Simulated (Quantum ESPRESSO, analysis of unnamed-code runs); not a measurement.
# Calculated records

**Vibrations at N_As in BAs (F-43m) from displaced atoms (Quantum ESPRESSO)**

The cell holds 64 atoms: 32 B, 31 As and 1 N. Cell: a = 9.639 Å, b = 9.639 Å, c = 9.639 Å, α = 90.0°, β = 90.0°, γ = 90.0°. It derives from BAs. Nearest the centre at fractional (0.375, 0.375, 0.375): N8 at 0.00 Å, B34 at 1.73 Å, B12 at 1.73 Å, B57 at 1.73 Å, B19 at 1.73 Å, As46 at 3.33 Å, As7 at 3.33 Å, As53 at 3.33 Å.

- method: Quantum ESPRESSO plane-wave DFT, PBE, GBRV 1.5 PBE potentials; relaxation of all atoms of a defect supercell at fixed charge in a uniform background (and 2 further levels or steps)
- program: Quantum ESPRESSO 7.5 and analysis of the unnamed code runs 0.2.0
- settings of one run: cutoff 612.256 eV, 136 bands, valence As: 5.0, B: 3.0, N: 5.0 e, potential kinds As: us, B: us, N: us
- cost: 31 runs, 26 min in all on 4 MPI ranks of Arm Neoverse V1, shared host (the runs of this entry)
- notes: Limits: harmonic modes at zero temperature, one cell at the zone centre, and PBE’s own bond lengths, which move frequencies by a few per cent; hydrogen in a bridge or a short hydrogen bond is strongly anharmonic, and modes on the outer displaced atoms depend on the cut.
- atoms displaced: 5
- highest modes: 681 (3 modes), 626 (2 modes), 582, 569 (3 modes) cm⁻¹
- highest mode lies on: 4 B atoms, share 0.66

The highest mode lies at 681 cm⁻¹, with a share of 0.66 on 4 B atoms. In the relaxed cell the nearest neighbours of N8 are B12 at 1.73 Å, B57 at 1.73 Å and B19 at 1.73 Å.

[Hosts, paths, dates, database ids (printed as entryN), source tags and the programs' standing remarks are cut or masked in the printed files.]
